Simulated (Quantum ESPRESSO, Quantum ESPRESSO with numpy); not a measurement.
# Calculated records

```
! title: Carriers in K3SeF (invented, antiperovskite type)
! method: DFT PBE, scalar-relativistic, plane waves, GBRV ultrasoft pseudopotentials
! program: Quantum ESPRESSO 7.5 and Quantum ESPRESSO with numpy post-processing
! settings of one run: cutoff 45 Ry, 4×4×4 k-mesh, fixed occupations, SCF threshold 1.00e-11 Ry
! cost: 6 runs, 9 min in all on 4 MPI ranks of AMD EPYC 9R14 (Zen 4), shared host (the runs of this entry)
! notes: The structure was built from a prototype and need not be the compound’s stable phase. The valence top is 3-fold degenerate, so holes have several branches whose masses depend on direction. Spin–orbit coupling, left out here, would split a branch off, which lowers the hole density of states and the p-type Seebeck coefficient. Semilocal functionals usually give gaps that are too small, and light masses that are too light along with them. Spin–orbit coupling is left out, which can shift and split bands of the heavier elements. The structure was built on a prototype and is not known to exist; its stability against other structures was not tested. A zone-centre mode is imaginary: this structure is unstable and would distort.
! gap: 1.902 eV, direct
! valence-band maximum: Γ
! conduction-band minimum: Γ
! electron masses (mₑ): 0.496, 0.496, 0.496
! hole masses along [100], from the top branch down (mₑ): 5.47, 5.47, 0.472
! hole masses along [111], from the top branch down (mₑ): 1.46, 1.46, 0.897
! Seebeck coefficient at 300 K, n-type 1e19 cm⁻³ (x, y, z): -223, -223, -223 µV/K
! Seebeck coefficient at 300 K, p-type 1e19 cm⁻³ (x, y, z): 542, 542, 542 µV/K
CELL_PARAMETERS angstrom
6.17254 0.00000 0.00000
0.00000 6.17254 0.00000
0.00000 0.00000 6.17254
ATOMIC_POSITIONS crystal
F 0.00000 0.00000 0.00000
Se 0.50000 0.50000 0.50000
K 0.50000 0.50000 0.00000
K 0.50000 0.00000 0.50000
K 0.00000 0.50000 0.50000
```

[Launcher and loader lines and one remark on files are left out of these logs.]

[Logs are printed without paths, hosts, clocks, repeated set-up lines and the standing remarks that a program may print on its own settings, such as how far it seeks lower states.]

[Hosts, paths, dates, database ids (printed as entryN), source tags and the programs' standing remarks are cut or masked in the printed files.]
